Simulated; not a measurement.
# Core levels in a random alloy: Al7Cd (Cd on 12 % of the Al sites, one arrangement)

Wanted: how composition and neighbours shift and broaden the core lines of Al7Cd (Cd on 12 % of the Al sites, one arrangement). Spin–orbit coupling is left out of the bands throughout.

Method: DFT, PBE, plane-wave PAW, default files, scalar-relativistic.

## Step 1: Starting point

It takes space group Fmmm (No. 69, orthorhombic). The conventional cell has a = 8.206 Å, b = 11.605 Å, c = 11.605 Å, α = 90.00°, β = 90.00°, γ = 90.00°. Nearest to Al lie 11 Al at 2.90 Å and 1 Cd at 2.90 Å. Al has 10 Al at 2.90 Å and 2 Cd at 2.90 Å nearest. Nearest to Al lie 10 Al at 2.90 Å and 2 Cd at 2.90 Å. Nearest to Cd lie 11 Al at 2.90 Å and 1 Cd at 2.90 Å. It derives from Al. How the cell was made: random alloy; site: Al; solute: Cd; fraction 0.125; sites picked by the rule 'random', which a small cell need not show; lattice typed at the start. Farther neighbours are not listed.

## Step 2: Relaxation

Atoms near a foreign or missing neighbour move off the ideal sites, so they are relaxed first.

input.yaml reads:

```yaml
crystal:
  lattice:
    - [-4.1028841955, 4.1028841955, 4.1028841955]
    - [4.1028841955, -4.1028841955, 4.1028841955]
    - [4.1028841955, 4.1028841955, -4.1028841955]
  atoms:
    - { symbol: Al, position: [0.0, 0.25, 0.75] }
    - { symbol: Al, position: [0.0, 0.5, 0.5] }
    - { symbol: Al, position: [0.0, 0.75, 0.25] }
    - { symbol: Al, position: [0.25, 0.0, 0.75] }
    - { symbol: Al, position: [0.0, 0.0, 0.0] }
    - { symbol: Al, position: [0.25, 0.25, 0.5] }
    - { symbol: Al, position: [0.25, 0.5, 0.25] }
    - { symbol: Al, position: [0.5, 0.75, 0.75] }
    - { symbol: Al, position: [0.25, 0.75, 0.0] }
    - { symbol: Al, position: [0.5, 0.0, 0.5] }
    - { symbol: Cd, position: [0.5, 0.25, 0.25] }
    - { symbol: Al, position: [0.75, 0.5, 0.75] }
    - { symbol: Al, position: [0.5, 0.5, 0.0] }
    - { symbol: Al, position: [0.75, 0.75, 0.5] }
    - { symbol: Cd, position: [0.75, 0.0, 0.25] }
    - { symbol: Al, position: [0.75, 0.25, 0.0] }
kpoints:
  mp_grid: { grid: [4, 4, 4] }
scf:
  occupations: { method: fermi_dirac, width: 0.08 }
  n_extra_bands: 16
hamiltonian:
  xc: pbe
  pseudopotentials: { kind: paw }
output:
  forces: true
relax:
  f_tol: 0.04
  max_steps: 35
  cell: {}
```

Command:

```
$ dft run input.yaml --threads 4 --pin off --max-ram 14336MiB --backend cpu --events-out ev --progress --plain --runs-dir out
```

Numbers of over 12 decimals in the logs are rounded to 6 here.

Output:

```text
scf.n_extra_bands = 16 over 41 filled bands (N_el = 82.0): the run solves 57 bands
Engine: dft, aarch64-unknown-linux-gnu
Pseudopotentials: kind: paw
Pseudopotential: Al, paw, valence charge 3, recommended cutoff 420 eV (normal), Al.paw
Pseudopotential: Cd, paw, valence charge 20, recommended cutoff 420 eV (normal), Cd.paw
Functional definition: PBE
  parameter kappa = 0.804
  parameter beta = 0.066725
  exchange = pbe_x(kappa = kappa, mu = beta*pi^2/3)
  correlation = pbe_c(beta = beta)
Crystal: 16 atoms, lattice volume = 276.266 Å³
Basis set: ecut = 420 eV, 5425 PW (Γ), exchange–correlation on 96×96×96 points (8 copies of the dense FFT grid, shifted against one another)
Bands: 57, of which v1, the nominal top of the filled ones, is band 41 counted from 1 (40 counted from 0)
Symmetry: 8 space group operations
Space group: Fmmm (ITA 69), of the structure as read, at distance tolerance 6.5e-5 Å
k-points: 18 of 64
Non-local potential: Al, projectors of the file, l = 0: 2, l = 1: 2, l = 2: 1
Non-local potential: Cd, projectors of the file, l = 0: 3, l = 1: 2, l = 2: 2, l = 3: 1
PAW form: soft (Blöchl's): semilocal exchange-correlation on the pseudo side does not see the compensation charge
PAW one-centre angular grid: Al, 110 points (default); XC on 64 Gauss nodes
PAW one-centre angular grid: Cd, 590 points (default); XC on 64 Gauss nodes
Initial density: superposition of atomic densities (neutral atoms: chi_scale 0, normalization atom), corrected by the library's trained network
Initial wavefunctions: pseudopotential atomic-orbital guess
Functional: x = pbe(κ = 0.804, μ = 0.219515), c = pbe(β = 0.066725)
SCF iter   1: F=—  HF=-24033.034415 eV  |F-HF|=—  |Δ(HF+E_count)|=         —  Δρ=1.18e-3  dr2=6.71e-3  ethr=1.77e-3  ⟨swp⟩=7.1  Hψ=4402  notcnv=0  defer=13
preconditioner: auto → Kerker (q_TF=auto, 2.228 Å⁻¹)  [metal: Δε(μ)=0.103 eV  Ē_g=8.138 eV  σ=0.080 eV  W_gap=0.29  n_scr=54 (ndim 8)  ℏωp=18.1 eV  f_vac=0.000  D(μ)=7.01/eV (n_scr^D=42)]
SCF iter   2: F=—  HF=-24033.038926 eV  |F-HF|=—  |Δ(HF+E_count)|=   4.51e-3  Δρ=6.38e-4  dr2=1.41e-3  ethr=8.18e-6  ⟨swp⟩=2.3  Hψ=1715  notcnv=0  defer=19
SCF iter   3: F=—  HF=-24033.038857 eV  |F-HF|=—  |Δ(HF+E_count)|=   6.87e-5  Δρ=2.21e-4  dr2=1.97e-4  ethr=1.72e-6  ⟨swp⟩=2.3  Hψ=1251  notcnv=0  defer=19
SCF iter   4: F=—  HF=-24033.038830 eV  |F-HF|=—  |Δ(HF+E_count)|=   2.68e-5  Δρ=4.82e-5  dr2=1.67e-5  ethr=2.40e-7  ⟨swp⟩=2.6  Hψ=1524  notcnv=0  defer=19
SCF iter   5: F=—  HF=-24033.039174 eV  |F-HF|=—  |Δ(HF+E_count)|=   3.44e-4  Δρ=4.02e-5  dr2=3.88e-6  ethr=2.03e-8  ⟨swp⟩=2.0  Hψ=1545  notcnv=0  defer=19
SCF iter   6: F=—  HF=-24033.039173 eV  |F-HF|=—  |Δ(HF+E_count)|=   1.11e-6  Δρ=9.17e-6  dr2=7.11e-7  ethr=4.73e-9  ⟨swp⟩=2.0  Hψ=1296  notcnv=0  defer=19
SCF iter   7: F=-24033.039173 eV  HF=-24033.039173 eV  |F-HF|=6.14e-8  |Δ(HF+E_count)|=   1.66e-7  Δρ=2.58e-6  dr2=7.46e-8  ethr=1.22e-10  ⟨swp⟩=2.7  Hψ=3423  notcnv=0
SCF 1 converged in 7 iterations: F = -24033.039173 eV  dr2 = 7.46e-8
  greatest PAW one-centre occupation: 1.000 electrons in one spin orbital (limit 2), on the Cd atom at site 14 (counted from 0), in its partial waves of l = 0
relax step   1: F+E_penalty+E_count = -24033.03917275 eV  Δ(F+E_penalty+E_count) = +0.000e0 eV  max|allowed force component| = 4.651e-1 eV/Å  Δτ_max = 0.0000 Å  P = +0.691 GPa  Ω = 276.266 Å³  (7 SCF iters, dr2 threshold 1.00e-7 eV, accepted)
Crystal: 16 atoms, lattice volume = 280.530 Å³
Basis set: ecut = 420 eV, 5441 PW (Γ), exchange–correlation on 96×96×96 points (8 copies of the dense FFT grid, shifted against one another)
Initial density: handed on by an earlier stage of this run
Initial wavefunctions: those handed on with the density
iter 1 solved again at ethr=3.23e-4 eV; its pass at ethr=3.10e-3 eV (dr2=2.65e-1 eV) is discarded
SCF iter   1: F=—  HF=-24033.261180 eV  |F-HF|=—  |Δ(HF+E_count)|=         —  Δρ=5.05e-3  dr2=2.70e-1  ethr=3.23e-4  ⟨swp⟩=2.6  Hψ=5496  notcnv=0  defer=1
preconditioner: auto → Kerker (q_TF=auto, 2.223 Å⁻¹)  [metal: Δε(μ)=0.061 eV  Ē_g=8.018 eV  σ=0.080 eV  W_gap=0.18  n_scr=54 (ndim 8)  ℏωp=18.0 eV  f_vac=0.000  D(μ)=4.54/eV (n_scr^D=18)]
SCF iter   2: F=—  HF=-24033.217217 eV  |F-HF|=—  |Δ(HF+E_count)|=   4.40e-2  Δρ=3.04e-3  dr2=1.11e-1  ethr=3.23e-4  ⟨swp⟩=1.0  Hψ=1035  notcnv=0  defer=1
SCF iter   3: F=—  HF=-24033.190616 eV  |F-HF|=—  |Δ(HF+E_count)|=   2.66e-2  Δρ=6.83e-4  dr2=1.04e-3  ethr=1.35e-4  ⟨swp⟩=2.0  Hψ=1344  notcnv=0  defer=1
SCF iter   4: F=—  HF=-24033.190355 eV  |F-HF|=—  |Δ(HF+E_count)|=   2.61e-4  Δρ=2.09e-4  dr2=1.69e-4  ethr=1.27e-6  ⟨swp⟩=2.1  Hψ=1663  notcnv=0  defer=1
SCF iter   5: F=—  HF=-24033.190330 eV  |F-HF|=—  |Δ(HF+E_count)|=   2.47e-5  Δρ=5.15e-5  dr2=1.15e-5  ethr=2.06e-7  ⟨swp⟩=2.1  Hψ=1562  notcnv=0  defer=1
SCF iter   6: F=-24033.190329 eV  HF=-24033.190329 eV  |F-HF|=6.54e-8  |Δ(HF+E_count)|=   1.55e-6  Δρ=7.27e-6  dr2=1.96e-7  ethr=1.95e-9  ⟨swp⟩=4.3  Hψ=2925  notcnv=0
SCF 2 converged in 6 iterations: F = -24033.190329 eV  dr2 = 1.96e-7
relax step   2: F+E_penalty+E_count = -24033.19032858 eV  Δ(F+E_penalty+E_count) = -1.512e-1 eV  max|allowed force component| = 2.182e-1 eV/Å  Δτ_max = 0.1233 Å  P = -0.314 GPa  Ω = 280.530 Å³  energy of the carried Pulay correction = -1.687e-3 eV  (6 SCF iters, dr2 threshold 1.60e-6 eV, accepted)
Crystal: 16 atoms, lattice volume = 279.114 Å³
Basis set: ecut = 420 eV, 5433 PW (Γ), exchange–correlation on 96×96×96 points (8 copies of the dense FFT grid, shifted against one another)
iter 1 solved again at ethr=2.94e-5 eV; its pass at ethr=3.10e-3 eV (dr2=2.41e-2 eV) is discarded
SCF iter   1: F=—  HF=-24033.238217 eV  |F-HF|=—  |Δ(HF+E_count)|=         —  Δρ=1.55e-3  dr2=2.55e-2  ethr=2.94e-5  ⟨swp⟩=2.4  Hψ=4375  notcnv=0
preconditioner: auto → Kerker (q_TF=auto, 2.224 Å⁻¹)  [metal: Δε(μ)=0.031 eV  Ē_g=8.055 eV  σ=0.080 eV  W_gap=0.10  n_scr=54 (ndim 8)  ℏωp=18.1 eV  f_vac=0.000  D(μ)=5.67/eV (n_scr^D=42)]
SCF iter   2: F=—  HF=-24033.234100 eV  |F-HF|=—  |Δ(HF+E_count)|=   4.12e-3  Δρ=9.42e-4  dr2=1.03e-2  ethr=2.94e-5  ⟨swp⟩=1.0  Hψ=1026  notcnv=0
SCF iter   3: F=—  HF=-24033.231656 eV  |F-HF|=—  |Δ(HF+E_count)|=   2.44e-3  Δρ=1.36e-4  dr2=4.01e-5  ethr=1.25e-5  ⟨swp⟩=2.0  Hψ=1306  notcnv=0
SCF iter   4: F=—  HF=-24033.231718 eV  |F-HF|=—  |Δ(HF+E_count)|=   6.21e-5  Δρ=6.11e-5  dr2=1.22e-5  ethr=1.95e-9  ⟨swp⟩=4.9  Hψ=3307  notcnv=0
SCF iter   5: F=-24033.231715 eV  HF=-24033.231716 eV  |F-HF|=5.91e-7  |Δ(HF+E_count)|=   1.75e-6  Δρ=1.70e-5  dr2=1.27e-6  ethr=1.95e-9  ⟨swp⟩=2.7  Hψ=3454  notcnv=0
SCF 3 converged in 5 iterations: F = -24033.231715 eV  dr2 = 1.27e-6
relax step   3: F+E_penalty+E_count = -24033.23171540 eV  Δ(F+E_penalty+E_count) = -4.139e-2 eV  max|allowed force component| = 1.576e-2 eV/Å  Δτ_max = 0.0350 Å  P = -0.139 GPa  Ω = 279.114 Å³  energy of the carried Pulay correction = -1.130e-3 eV  (5 SCF iters, dr2 threshold 1.60e-6 eV, accepted)
[...]
relax step   4: F+E_penalty+E_count = -24033.23240995 eV  Δ(F+E_penalty+E_count) = -6.946e-4 eV  max|allowed force component| = 3.014e-3 eV/Å  Δτ_max = 0.0037 Å  P = +0.058 GPa  Ω = 278.349 Å³  energy of the carried Pulay correction = -8.273e-4 eV  (5 SCF iters, dr2 threshold 8.61e-8 eV, accepted)
[...]
relax step   5: F+E_penalty+E_count = -24033.23237769 eV  Δ(F+E_penalty+E_count) = +3.227e-5 eV  max|allowed force component| = 6.854e-4 eV/Å  Δτ_max = 0.0007 Å  P = +0.001 GPa  Ω = 278.569 Å³  energy of the carried Pulay correction = -9.142e-4 eV  (5 SCF iters, dr2 threshold 1.27e-8 eV, accepted)
Initial wavefunctions: pseudopotential atomic-orbital guess (no wavefunctions were taken with the density)
iter 1 solved again at ethr=1.66e-6 eV; its pass at ethr=3.10e-3 eV (dr2=1.36e-3 eV) is discarded
SCF iter   1: F=—  HF=-24033.233235 eV  |F-HF|=—  |Δ(HF+E_count)|=         —  Δρ=1.26e-5  dr2=6.49e-8  ethr=1.66e-6  ⟨swp⟩=2.7  Hψ=6315  notcnv=0
eigensolver tolerance schedule: the retry pair's looser diagonalisation over-reported the residual by 20998.87 of it (diagonalisation noise at an unbounded share of the residual, at the tolerance the schedule requests for it); recorded, not acted on — ethr = c·dr2/N_el stays at c = 1.0e-1
preconditioner: auto → Kerker (q_TF=auto, 2.225 Å⁻¹)  [metal: Δε(μ)=0.015 eV  Ē_g=8.064 eV  σ=0.080 eV  W_gap=0.05  n_scr=54 (ndim 8)  ℏωp=18.1 eV  f_vac=0.000  D(μ)=5.55/eV (n_scr^D=42)]
SCF iter   2: F=—  HF=-24033.233292 eV  |F-HF|=—  |Δ(HF+E_count)|=   5.71e-5  Δρ=6.38e-6  dr2=1.79e-8  ethr=7.91e-11  ⟨swp⟩=3.0  Hψ=2113  notcnv=0
SCF iter   3: F=—  HF=-24033.233292 eV  |F-HF|=—  |Δ(HF+E_count)|=   6.70e-8  Δρ=1.48e-6  dr2=1.07e-9  ethr=2.19e-11  ⟨swp⟩=2.2  Hψ=1607  notcnv=0
SCF iter   4: F=-24033.233293 eV  HF=-24033.233293 eV  |F-HF|=3.64e-12  |Δ(HF+E_count)|=   3.67e-9  Δρ=1.31e-7  dr2=4.67e-11  ethr=1.00e-12  ⟨swp⟩=4.1  Hψ=3187  notcnv=0
SCF 6 converged in 4 iterations: F = -24033.233293 eV  dr2 = 4.67e-11
relax step   6: F+E_penalty+E_count = -24033.23329250 eV  Δ(F+E_penalty+E_count) = -9.148e-4 eV  max|allowed force component| = 6.603e-4 eV/Å  Δτ_max = 0.0000 Å  P = +0.005 GPa  Ω = 278.569 Å³  stress off target by 6.38e-3 GPa  SCF on the basis re-selected at this cell (its energy is not comparable with the rows above)  (4 SCF iters)
basis re-selected at this cell: Δ(F+E_penalty+E_count) = -9.148e-4 eV, ΔP = +0.004 GPa vs the last step (what re-selecting the basis moved, of the pressure what is left beyond the Pulay correction that the steps carried, after the strain that the cell walked since its last selection, with what the two solves' SCF thresholds leave and, on support functions, any second-order correction that the steps lacked; it is no m [...]
SCF converged after 4 iterations
Free energy (F): -24033.233293 eV
Harris-Foulkes:  -24033.233293 eV  (|F-HF|=3.64e-12)
Internal energy: -24033.118031 eV  (E = F + TS)
E sigma→0 (E₀):  -24033.175662 eV
Entropy (-TS):   -0.115262 eV (-7.204 meV/atom)
Fermi energy:    8.835134 eV
--- Per-component energies (eV) ---
  E_band       = -836.386129
  E_kinetic    = 1322.219430
  E_local      = -9797.566274  (includes V_loc(G=0)·N_el)
  E_nonlocal   = 207.777294
  E_hartree    = 4701.445501
  E_xc         = -909.148924
  E_vxc        = -848.132211  (∫ρ·V_xc dr)
  E_paw        = -14704.094827  (= ΣΔE_a)
  E_vpaw       = -1123.575180  (= ΣTr[D̂ρ^β])
  E_aug_tail   = -0.000004  (compensation charges beyond the density's cutoff)
  E_ewald      = -4853.750228
  E_smearing   = -0.115262  (= −TS)
  E_closure    = 0.000000  (closes the sum)
  Σ components = -24033.233293   (vs F -24033.233293, Δ=0.00e0)
--- Forces (eV/Å), atoms counted from 1 ---
  atom   1  Al    -0.00043842     0.00001138    -0.00000000
  atom   2  Al    -0.00000121    -0.00000121     0.00066026
  atom   3  Al     0.00034552    -0.00034552    -0.00000000
  atom   4  Al     0.00043842    -0.00001138     0.00000000
  atom   5  Al     0.00004202     0.00004202    -0.00000000
  atom   6  Al    -0.00004202    -0.00004202     0.00000000
  atom   7  Al    -0.00034552     0.00034552     0.00000000
  atom   8  Al    -0.00001138     0.00043842    -0.00000000
  atom   9  Al     0.00000121     0.00000121    -0.00066026
  atom  10  Al    -0.00000121    -0.00000121    -0.00066026
  atom  11  Cd    -0.00034644     0.00034644     0.00000000
  atom  12  Al     0.00001138    -0.00043842     0.00000000
  atom  13  Al     0.00004202     0.00004202    -0.00000000
  atom  14  Al    -0.00004202    -0.00004202     0.00000000
  atom  15  Cd     0.00034644    -0.00034644    -0.00000000
  atom  16  Al     0.00000121     0.00000121     0.00066026
  max |Σ_I F_I| component: 8.67e-19 eV/Å
--- Stress (GPa, compression-positive) ---
        0.005596       0.000779      -0.000000
        0.000779       0.005596       0.000000
       -0.000000       0.000000       0.002365
  P = ⅓ Tr σ = 0.0045 GPa (0.045 kbar)
--- Relaxed structure (5 steps of the walk, 5 accepted, 1 SCFs on fresh bases) ---
  F+E_penalty+E_count = -24033.23329250 eV   max|allowed force component| = 6.603e-4 eV/Å   (the final SCF, on the basis selected at the relaxed cell)
  cell:  # Å, volume = 278.5687 Å³
    - [-4.103384, 4.103384, 4.106441]
    - [4.103384, -4.103384, 4.106441]
    - [4.132992, 4.132992, -4.106441]
  atoms:
    - { symbol: Al, position: [0.00432866, 0.253024, 0.757352] }
    - { symbol: Al, position: [0.013405, 0.513405, 0.509407] }
    - { symbol: Al, position: [0.00380815, 0.746192, 0.250000] }
    - { symbol: Al, position: [0.245671, -0.00302353, 0.742648] }
    - { symbol: Al, position: [-0.00446073, -0.00446073, -0.00892145] }
    - { symbol: Al, position: [0.254461, 0.254461, 0.508921] }
    - { symbol: Al, position: [0.246192, 0.503808, 0.250000] }
    - { symbol: Al, position: [0.496976, 0.745671, 0.742648] }
    - { symbol: Al, position: [0.236595, 0.736595, -0.00940716] }
    - { symbol: Al, position: [0.496003, -0.00399743, 0.509407] }
    - { symbol: Cd, position: [0.497553, 0.252447, 0.25] }
    - { symbol: Al, position: [0.753024, 0.504329, 0.757352] }
    - { symbol: Al, position: [0.495539, 0.495539, -0.00892145] }
    - { symbol: Al, position: [0.754461, 0.754461, 0.508921] }
    - { symbol: Cd, position: [0.752447, -0.0024469, 0.25] }
    - { symbol: Al, position: [0.753997, 0.253997, -0.00940716] }
```

Run time: 17 s. Hardware: 4 threads of Arm Neoverse V2, shared host; peak memory 0.83 GiB.

Relaxation path:

| step | energy less that of the first step (eV) | largest force component (eV/Å) | pressure (GPa) | volume (Å³) |
| --- | --- | --- | --- | --- |
| 1 | 0.0000 | 0.4651 | 0.69 | 276.27 |
| 2 | -0.1512 | 0.2182 | -0.31 | 280.53 |
| 3 | -0.1925 | 0.0158 | -0.14 | 279.11 |
| 4 | -0.1932 | 0.0030 | 0.06 | 278.35 |
| 5 | -0.1932 | 0.0007 | 0.00 | 278.57 |
| 6* | -0.1941 | 0.0007 | 0.00 | 278.57 |

Relaxation steps marked * repeat the geometry before them on a plane-wave basis chosen anew for their cell, so energy and pressure can jump there.

Forces are held to the 8 operations that the run works with; a distortion that breaks them can't arise in this run.

| conventional cell, symmetrised | before | after | change |
| --- | --- | --- | --- |
| a (Å) | 8.206 | 8.213 | +0.1 % |
| b (Å) | 11.605 | 11.606 | +0.0 % |
| c (Å) | 11.605 | 11.690 | +0.7 % |
| volume (Å³/atom) | 17.27 | 17.41 | +0.8 % |

The atoms that moved most (Å, as changes of fractional coordinates times the final cell):

| atom | dx | dy | dz | length |
| --- | --- | --- | --- | --- |
| Al16 | -0.039 | -0.039 | 0.071 | 0.090 |
| Al2 | 0.039 | 0.039 | 0.071 | 0.090 |
| Al9 | -0.039 | -0.039 | -0.071 | 0.090 |
| Al10 | 0.039 | 0.039 | -0.071 | 0.090 |
| Al5 | -0.037 | -0.037 | 0.000 | 0.052 |
| Al13 | -0.037 | -0.037 | 0.000 | 0.052 |
| Al6 | 0.037 | 0.037 | 0.000 | 0.052 |
| Al14 | 0.037 | 0.037 | 0.000 | 0.052 |

This step gave:

* free energy: -24033.2333 eV
* energy at zero smearing: -24033.1757 eV
* smearing term TS: 0.1153 eV
* Fermi energy: 8.835 eV
* symmetry operations: 8
* pressure: 0.004519 GPa

The relaxation ends with a largest force component of 6.6e-4 eV/Å and a pressure of 0.00 GPa.

[end of part 1 of 3]

[Logs are printed without paths, hosts, clocks, repeated set-up lines and the standing remarks that a program may print on its own settings, such as how far it seeks lower states.]

[Hosts, paths, dates, database ids (printed as entryN), source tags and the programs' standing remarks are cut or masked in the printed files.]

[Maps of the electrostatic potential energy from the program leave out the sawtooth potential of an applied field or a dipole correction, so their vacuum need not be flat; work functions include it.]
